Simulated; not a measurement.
# CaO (001) on Pb(100): work function and capacitance, part 2 of 5

How does CaO (001) on Pb(100) act as a gate dielectric or work-function layer?

Plane-wave DFT, PBE-D3(BJ), built-in PAW.

So far, work function, upper face (eV): step 2 (the bare metal) 3.77.

## 3. Film on the metal, relaxed, 6 atoms, units 1

System of this step: 1 unit of CaO (001) on Pb(100). The cell holds 6 atoms: 4 Pb, 1 Ca and 1 O. Its edges and angles: a = 3.401 Å, b = 3.401 Å, c = 27.823 Å, α = 90.0°, β = 90.0°, γ = 90.0°. Regions: metal, 4 atoms (4 Pb); film, 2 atoms (1 Ca and 1 O). Vacuum lies along c.

The structure is relaxed first, because levels and dipoles at a surface follow the positions of the outer atoms.

input.yaml reads:

```yaml
crystal:
  lattice:
    - [3.40118362, 0.0, 0.0]
    - [0.0, 3.40118362, 0.0]
    - [0.0, 0.0, 27.8233923614]
  atoms:
    - { symbol: Pb, position: [0.5, 0.5, 0.3234688238] }
    - { symbol: Pb, position: [0.0, 0.0, 0.4144880671] }
    - { symbol: Pb, position: [0.5, 0.5, 0.5055073105] }
    - { symbol: Pb, position: [0.0, 0.0, 0.5965265538] }
    - { symbol: Ca, position: [0.5, 0.5, 0.6765311762] }
    - { symbol: O, position: [0.0, 0.0, 0.6765311762] }
kpoints:
  mp_grid: { grid: [10, 10, 1] }
hamiltonian:
  xc: pbe
  dispersion: d3bj
scf:
  occupations: { method: fermi_dirac, width: 0.1 }
  convergence: { dr2_threshold: 1.0e-09 }
efield:
  axis: 3
  dipole_correction: true
  ramp_position: 0.97
  ramp_width: 0.06
relax:
  f_tol: 0.01
  max_steps: 90
  constraints: [{ sites: [0, 1] }]
output:
  write_potential: true
  write_density: true
  volumetric_format: npy
```

The run is started by

```sh
dft run input.yaml --threads 4 --pin off --max-ram 12288MiB --backend cpu --events-out ev --progress --plain --runs-dir out
```

Numbers of over 12 decimals in the logs are rounded to 6 here.

Output:

```text
[...]
Crystal: 6 atoms, lattice volume = 321.862 Å³
Basis set: ecut = 420 eV, 6297 PW (Γ), exchange–correlation on 48×48×384 points (8 copies of the dense FFT grid, shifted against one another)
Bands: 44, of which v1, the nominal top of the filled ones, is band 36 counted from 1 (35 counted from 0)
Symmetry: 8 space group operations
[...]
k-points: 21 of 100
[...]
SCF iter   1: F=—  HF=-50013.401337 eV  |F-HF|=—  |Δ(HF+E_count)|=         —  Δρ=3.52e-3  dr2=3.13e0  ethr=1.77e-3  p=0.163 e·Å  D=9.14e-2 V/Å  ΔV_dip=-2.54 eV  dr2_dipole=2.06e0  V_vac-E_F(+/−)=1.40/3.94 eV  ⟨swp⟩=13.9  Hψ=5652  notcnv=0
[...]
SCF iter  10: F=-50013.297389 eV  HF=-50013.297389 eV  |F-HF|=1.46e-11  |Δ(HF+E_count)|=  6.62e-10  Δρ=1.53e-7  dr2=1.63e-10  ethr=1.39e-12  p=0.108 e·Å  D=6.07e-2 V/Å  ΔV_dip=-1.69 eV  dr2_dipole=4.10e-11  V_vac-E_F(+/−)=2.09/3.78 eV  ⟨swp⟩=8.4  Hψ=5599  notcnv=0
SCF 1 converged in 10 iterations: F = -50013.297389 eV  dr2 = 1.63e-10
[...]
relax step   1: F+E_penalty+E_count = -50013.29738931 eV  Δ(F+E_penalty+E_count) = +0.000e0 eV  max|allowed force component| = 2.281e0 eV/Å  Δτ_max = 0.0000 Å  (10 SCF iters, accepted)
[...]
SCF iter  11: F=-50013.656918 eV  HF=-50013.656918 eV  |F-HF|=6.55e-11  |Δ(HF+E_count)|=  4.95e-10  Δρ=1.36e-7  dr2=1.36e-10  ethr=1.39e-12  p=0.109 e·Å  D=6.13e-2 V/Å  ΔV_dip=-1.71 eV  dr2_dipole=2.41e-11  V_vac-E_F(+/−)=2.07/3.78 eV  ⟨swp⟩=8.8  Hψ=5850  notcnv=0
SCF 2 converged in 11 iterations: F = -50013.656918 eV  dr2 = 1.36e-10
relax step   2: F+E_penalty+E_count = -50013.65691775 eV  Δ(F+E_penalty+E_count) = -3.595e-1 eV  max|allowed force component| = 9.177e-1 eV/Å  Δτ_max = 0.1948 Å  (11 SCF iters, accepted)
[...]
SCF iter  10: F=-50013.755477 eV  HF=-50013.755477 eV  |F-HF|=1.09e-10  |Δ(HF+E_count)|=   1.70e-9  Δρ=2.04e-7  dr2=1.77e-10  ethr=1.39e-12  p=0.088 e·Å  D=4.96e-2 V/Å  ΔV_dip=-1.38 eV  dr2_dipole=1.14e-11  V_vac-E_F(+/−)=2.41/3.79 eV  ⟨swp⟩=9.0  Hψ=5934  notcnv=0
SCF 3 converged in 10 iterations: F = -50013.755477 eV  dr2 = 1.77e-10
relax step   3: F+E_penalty+E_count = -50013.75547747 eV  Δ(F+E_penalty+E_count) = -9.856e-2 eV  max|allowed force component| = 2.654e-1 eV/Å  Δτ_max = 0.1945 Å  (10 SCF iters, accepted)
[...]
relax step   4: F+E_penalty+E_count = -50013.79086023 eV  Δ(F+E_penalty+E_count) = -3.538e-2 eV  max|allowed force component| = 1.488e-1 eV/Å  Δτ_max = 0.2000 Å  (10 SCF iters, accepted)
[...]
relax step   5: F+E_penalty+E_count = -50013.80256148 eV  Δ(F+E_penalty+E_count) = -1.170e-2 eV  max|allowed force component| = 1.463e-2 eV/Å  Δτ_max = 0.1569 Å  (10 SCF iters, accepted)
[...]
relax step   6: F+E_penalty+E_count = -50013.80368500 eV  Δ(F+E_penalty+E_count) = -1.124e-3 eV  max|allowed force component| = 9.595e-3 eV/Å  Δτ_max = 0.0575 Å  (9 SCF iters, accepted)
SCF iter   1: F=—  HF=-50013.803855 eV  |F-HF|=—  |Δ(HF+E_count)|=         —  Δρ=3.15e-4  dr2=9.71e-4  ethr=9.13e-6  p=0.072 e·Å  D=4.07e-2 V/Å  ΔV_dip=-1.13 eV  dr2_dipole=3.54e-6  V_vac-E_F(+/−)=2.64/3.77 eV  ⟨swp⟩=2.9  Hψ=1839  notcnv=0  defer=11
[...]
SCF iter   8: F=-50013.803728 eV  HF=-50013.803728 eV  |F-HF|=1.67e-10  |Δ(HF+E_count)|=  1.24e-10  Δρ=1.58e-7  dr2=2.09e-10  ethr=1.39e-12  p=0.072 e·Å  D=4.05e-2 V/Å  ΔV_dip=-1.13 eV  dr2_dipole=5.66e-11  V_vac-E_F(+/−)=2.65/3.78 eV  ⟨swp⟩=8.7  Hψ=5483  notcnv=0
SCF 7 converged in 8 iterations: F = -50013.803728 eV  dr2 = 2.09e-10
relax step   7: F+E_penalty+E_count = -50013.80372763 eV  Δ(F+E_penalty+E_count) = -4.264e-5 eV  max|allowed force component| = 1.647e-3 eV/Å  Δτ_max = 0.0086 Å  (8 SCF iters, accepted)
NSCF: frozen V_eff on 21 k-points
[...]
SCF converged after 8 iterations
Free energy (F): -50013.803728 eV
[...]
Internal energy: -50013.717920 eV  (E = F + TS)
E sigma→0 (E₀):  -50013.760824 eV
Entropy (-TS):   -0.085807 eV (-14.301 meV/atom)
Fermi energy:    3.268475 eV
Dipole field:    D = 0.040502 V/Å  (p = 0.072042 e·Å, saw-weighted, corrected)
Work function:   Φ+ = 2.6482 eV   Φ− = 3.7751 eV
[...]
--- Forces (eV/Å), atoms counted from 1 ---
  atom   1  Pb     0.00000000     0.00000000     0.06977082
  atom   2  Pb    -0.00000000     0.00000000    -0.06957048
  atom   3  Pb    -0.00000000     0.00000000    -0.00044145
  atom   4  Pb    -0.00000000     0.00000000    -0.00076701
  atom   5  Ca     0.00000000     0.00000000     0.00164737
  atom   6  O     -0.00000000     0.00000000    -0.00063848
  max |Σ_I F_I| component: 7.69e-7 eV/Å
--- Band table (eV; the first three rows and the last of 21) ---
  k-point 0: bands = [... 32 lower, 1.3634, 2.6139, 4.4936, 5.3780, 5.7984, 6.2715, 6.2715, 6.3203, ... 4 higher]
  k-point 1: bands = [... 32 lower, 1.2600, 2.6521, 4.3910, 5.0493, 5.2457, 5.9706, 6.2386, 6.3683, ... 4 higher]
  k-point 2: bands = [... 32 lower, 1.2479, 2.2603, 3.1075, 3.8075, 4.6047, 5.2518, 5.9273, 6.4266, ... 4 higher]
  k-point 20: bands = [... 32 lower, 0.6404, 1.0570, 1.3944, 1.3944, 2.7299, 2.7299, 4.0534, 4.0534, ... 4 higher]
--- Relaxed structure (7 steps of the walk, 7 accepted, 0 SCFs on fresh bases) ---
  F+E_penalty+E_count = -50013.80372763 eV   max|allowed force component| = 1.647e-3 eV/Å
  atoms:
    - { symbol: Pb, position: [0.500000, 0.500000, 0.3234688238] }
    - { symbol: Pb, position: [0.0, 0.0, 0.4144880671] }
    - { symbol: Pb, position: [0.500000, 0.500000, 0.509218] }
    - { symbol: Pb, position: [9.308405444249428e-18, 0.0, 0.602383] }
    - { symbol: Ca, position: [0.500000, 0.500000, 0.701516] }
    - { symbol: O, position: [4.291521944094973e-17, 0.0, 0.703532] }
```

Run time: 54 s. Hardware: 4 threads of Arm Neoverse V1, shared host; peak memory 0.73 GiB.

The steps of the relaxation:

| step | energy less that of the first step (eV) | largest force component (eV/Å) |
| --- | --- | --- |
| 1 | 0.0000 | 2.2814 |
| 2 | -0.3595 | 0.9177 |
| 3 | -0.4581 | 0.2654 |
| 4 | -0.4935 | 0.1488 |
| 5 | -0.5052 | 0.0146 |
| 6 | -0.5063 | 0.0096 |
| 7 | -0.5063 | 0.0016 |

The run keeps the 8 symmetry operations that it works with, so distortions that break them were not tested.

The atoms that moved most (Å):

```csv
atom,dx,dy,dz,length
O6,0.000,0.000,0.751,0.751
Ca5,0.000,0.000,0.695,0.695
Pb4,0.000,0.000,0.163,0.163
Pb3,0.000,0.000,0.103,0.103
```

Final coordinates:

```cif
data_structure
_symmetry_space_group_name_H-M 'P 1'
_symmetry_Int_Tables_number 1
_cell_length_a 3.4012
_cell_length_b 3.4012
_cell_length_c 27.8234
_cell_angle_alpha 90.000
_cell_angle_beta 90.000
_cell_angle_gamma 90.000
_cell_volume 321.86
loop_
_atom_site_label
_atom_site_type_symbol
_atom_site_fract_x
_atom_site_fract_y
_atom_site_fract_z
_atom_site_occupancy
Pb1 Pb 0.50000 0.50000 0.32347 1
Pb2 Pb 0.00000 0.00000 0.41449 1
Pb3 Pb 0.50000 0.50000 0.50922 1
Pb4 Pb 0.00000 0.00000 0.60238 1
Ca5 Ca 0.50000 0.50000 0.70152 1
O6 O 0.00000 0.00000 0.70353 1
```

Numbers from this step:

```yaml
energy_at_zero_smearing: -50013.7608 eV
work_function_upper_face: 2.648 eV
work_function_lower_face: 3.775 eV
dipole_along_the_normal: 0.07204 e·Å
step_between_the_vacuum_levels: -1.127 eV
```

Running mean over 2.532 and then 2.405 Å of the planar mean; the ramp of the sawtooth is left out. The electron's electrostatic potential energy less the Fermi level by z:

z (Å), electron's electrostatic potential energy less the Fermi level (eV) and a bar from the least value:
```
      3.5       3.77 ##############################
      4.0       3.77 ##############################
      4.5       3.76 ##############################
      5.0       3.74 ##############################
      5.5       3.67 ##############################
      6.0       3.42 #############################
      6.5       2.73 ###########################
      7.0       1.47 #######################
      7.5      -0.23 #################
      8.0      -2.07 ############
      8.5      -3.74 #######
      9.0      -4.93 ###
      9.5      -5.56 #
     10.0      -5.77 
     10.5      -5.82 
     11.0      -5.80 
     11.5      -5.71 
     12.0      -5.60 #
     12.5      -5.52 #
     13.0      -5.50 #
     13.5      -5.53 #
     14.0      -5.57 #
     14.5      -5.60 #
     15.0      -5.60 #
     15.5      -5.58 #
     16.0      -5.56 #
     16.5      -5.43 #
     17.0      -5.18 ##
     17.5      -5.04 ##
     18.0      -4.97 ###
     18.5      -4.93 ###
     19.0      -4.99 ###
     19.5      -4.83 ###
     20.0      -3.92 ######
     20.5      -2.45 ###########
     21.0      -0.84 ################
     21.5       0.71 ####################
     22.0       1.88 ########################
     22.5       2.43 ##########################
     23.0       2.58 ##########################
     23.5       2.63 ##########################
     24.0       2.64 ##########################
     24.5       2.65 ##########################
```

The relaxation took 7 steps and lowered the energy by 0.51 eV; the largest force on the free atoms ends at 0.0016 eV/Å.

The work function is now 2.65 eV, -1.12 eV from the bare metal.

## 4. Single point, 6 atoms, units 1, field 0.1 V/Å

A sawtooth potential applies the field, turning back in the middle of the vacuum. With the dipole correction the typed value is the field outside the slab. The induced dipole is small, so the SCF threshold is tight.

input.yaml reads:

```yaml
crystal:
  lattice:
    - [3.40118362, 0.0, 0.0]
    - [0.0, 3.40118362, 0.0]
    - [0.0, 0.0, 27.8233923614]
  atoms:
    - { symbol: Pb, position: [0.5, 0.5, 0.3234688238] }
    - { symbol: Pb, position: [0.0, 0.0, 0.4144880671] }
    - { symbol: Pb, position: [0.5, 0.5, 0.5092178735] }
    - { symbol: Pb, position: [0.0, 0.0, 0.6023831733] }
    - { symbol: Ca, position: [0.5, 0.5, 0.7015161592] }
    - { symbol: O, position: [0.0, 0.0, 0.7035323757] }
kpoints:
  mp_grid: { grid: [10, 10, 1] }
hamiltonian:
  xc: pbe
  dispersion: d3bj
scf:
  occupations: { method: fermi_dirac, width: 0.1 }
  convergence: { dr2_threshold: 1.0e-10 }
efield:
  axis: 3
  dipole_correction: true
  ramp_position: 0.97
  ramp_width: 0.06
  amplitude: 0.1
output:
  write_potential: true
  write_density: true
  volumetric_format: npy
```

Output:

```text
[...]
Crystal: 6 atoms, lattice volume = 321.862 Å³
Basis set: ecut = 420 eV, 6297 PW (Γ)
Bands: 44, of which v1, the nominal top of the filled ones, is band 36 counted from 1 (35 counted from 0)
Symmetry: 8 space group operations
[...]
k-points: 21 of 100
[...]
SCF iter   1: F=—  HF=-50017.588186 eV  |F-HF|=—  |Δ(HF+E_count)|=         —  Δρ=5.12e-2  dr2=2.24e1  ethr=3.10e-3  p=0.089 e·Å  D=4.98e-2 V/Å  ΔV_dip=-1.39 eV  dr2_dipole=5.70e0  V_vac-E_F(+/−)=5.72/4.55 eV  ⟨swp⟩=14.6  Hψ=5386  notcnv=0  defer=2
[...]
SCF iter  17: F=-50013.815273 eV  HF=-50013.815273 eV  |F-HF|=2.18e-11  |Δ(HF+E_count)|=  1.46e-10  Δρ=1.49e-7  dr2=9.07e-11  ethr=1.00e-12  p=0.159 e·Å  D=8.96e-2 V/Å  ΔV_dip=-2.49 eV  dr2_dipole=5.18e-13  V_vac-E_F(+/−)=3.20/3.14 eV  ⟨swp⟩=10.8  Hψ=4422  notcnv=0
SCF 1 converged in 17 iterations: F = -50013.815273 eV  dr2 = 9.07e-11
[...]
WARN: The output density's exchange-correlation potential varies sharply where the density is thin. Do not read a vacuum level from v_tot or v_xc, or from such a field of the output density. On a cell that repeats whose density bears no net charge and no dipole along the vacuum's axis use v_es (v_loc + v_h of the components); under efield.dipole_correction with no amplitude use v_es + v_field, which holds any externa [...]
SCF converged after 17 iterations
Free energy (F): -50013.815273 eV
[...]
Internal energy: -50013.729316 eV  (E = F + TS)
E sigma→0 (E₀):  -50013.772295 eV
Entropy (-TS):   -0.085957 eV (-14.326 meV/atom)
Fermi energy:    3.272301 eV
Dipole field:    D = 0.089603 V/Å  (p = 0.159378 e·Å, saw-weighted, corrected)
Work function:   not extracted (applied field tilts the vacuum); planar V_es + V_field profile in the machine report
[...]
--- Band table (eV; the first three rows and the last of 21) ---
  k-point 0: bands = [... 32 lower, 1.3909, 2.6234, 4.5544, 5.4654, 5.8241, 6.2759, 6.2759, 6.3467, ... 4 higher]
  k-point 1: bands = [... 32 lower, 1.2875, 2.6605, 4.4195, 5.0764, 5.3407, 5.9769, 6.1853, 6.4328, ... 4 higher]
  k-point 2: bands = [... 32 lower, 1.2550, 2.2673, 3.1117, 3.8145, 4.6122, 5.3569, 5.9520, 6.4174, ... 4 higher]
  k-point 20: bands = [... 32 lower, 0.6585, 1.0841, 1.4008, 1.4008, 2.7348, 2.7348, 4.0573, 4.0573, ... 4 higher]
```

Wall time 16 s (4 threads); peak memory 0.76 GiB.

The column dr2 measures how far the density is from self-consistency, as an energy; F and HF (Harris–Foulkes) agree once it is small.

Numbers from this step:

| Item | Value |
| --- | --- |
| energy at zero smearing | -50013.7723 eV |
| dipole along the normal | 0.1594 e·Å |

The dipole is 0.159 e·Å.

## 5. Single point, 6 atoms, units 1, field -0.1 V/Å

input.yaml, as its differences from that of step 4:

```diff
@@ -25,3 +25,3 @@
   ramp_width: 0.06
-  amplitude: 0.1
+  amplitude: -0.1
 output:
```

Output:

```text
[...]
Crystal: 6 atoms, lattice volume = 321.862 Å³
Basis set: ecut = 420 eV, 6297 PW (Γ)
Bands: 44, of which v1, the nominal top of the filled ones, is band 36 counted from 1 (35 counted from 0)
Symmetry: 8 space group operations
[...]
k-points: 21 of 100
[...]
SCF iter   1: F=—  HF=-50017.565931 eV  |F-HF|=—  |Δ(HF+E_count)|=         —  Δρ=5.11e-2  dr2=2.24e1  ethr=3.10e-3  p=-0.089 e·Å  D=-4.98e-2 V/Å  ΔV_dip=1.39 eV  dr2_dipole=5.62e0  V_vac-E_F(+/−)=4.64/5.83 eV  ⟨swp⟩=14.8  Hψ=5461  notcnv=0  defer=2
[...]
SCF iter  18: F=-50013.800875 eV  HF=-50013.800875 eV  |F-HF|=1.46e-11  |Δ(HF+E_count)|=  3.64e-11  Δρ=4.75e-8  dr2=1.78e-11  ethr=1.00e-12  p=-0.016 e·Å  D=-8.77e-3 V/Å  ΔV_dip=0.24 eV  dr2_dipole=3.55e-13  V_vac-E_F(+/−)=2.04/4.37 eV  ⟨swp⟩=11.0  Hψ=3198  notcnv=0
SCF 1 converged in 18 iterations: F = -50013.800875 eV  dr2 = 1.78e-11
[...]
SCF converged after 18 iterations
Free energy (F): -50013.800875 eV
[...]
Internal energy: -50013.715218 eV  (E = F + TS)
E sigma→0 (E₀):  -50013.758046 eV
Entropy (-TS):   -0.085658 eV (-14.276 meV/atom)
Fermi energy:    3.261683 eV
Dipole field:    D = -0.008768 V/Å  (p = -0.015596 e·Å, saw-weighted, corrected)
Work function:   not extracted (applied field tilts the vacuum); planar V_es + V_field profile in the machine report
[...]
--- Band table (eV; the first three rows and the last of 21) ---
  k-point 0: bands = [... 32 lower, 1.3337, 2.6010, 4.4098, 5.2712, 5.7708, 6.1075, 6.2641, 6.2641, ... 4 higher]
  k-point 1: bands = [... 32 lower, 1.2304, 2.6404, 4.3467, 4.9893, 5.1700, 5.9511, 6.1257, 6.2753, ... 4 higher]
  k-point 2: bands = [... 32 lower, 1.2382, 2.2506, 3.1002, 3.7970, 4.5894, 5.1291, 5.8968, 6.3493, ... 4 higher]
  k-point 20: bands = [... 32 lower, 0.6206, 1.0276, 1.3851, 1.3851, 2.7221, 2.7221, 4.0466, 4.0466, ... 4 higher]
```

Wall time 16 s (4 threads); peak memory 0.77 GiB.

Numbers from this step:

```yaml
energy_at_zero_smearing: -50013.7580 eV
dipole_along_the_normal: -0.01560 e·Å
```

The dipole is -0.0156 e·Å.

(Continued in part 3 of 5.)

[Logs are printed without paths, hosts, clocks, repeated set-up lines and the standing remarks that a program may print on its own settings, such as how far it seeks lower states.]

[Hosts, paths, dates, database ids (printed as entryN), source tags and the programs' standing remarks are cut or masked in the printed files.]

[Maps of the electrostatic potential energy from the program leave out the sawtooth potential of an applied field or a dipole correction, so their vacuum need not be flat; planar profiles and work functions include it.]
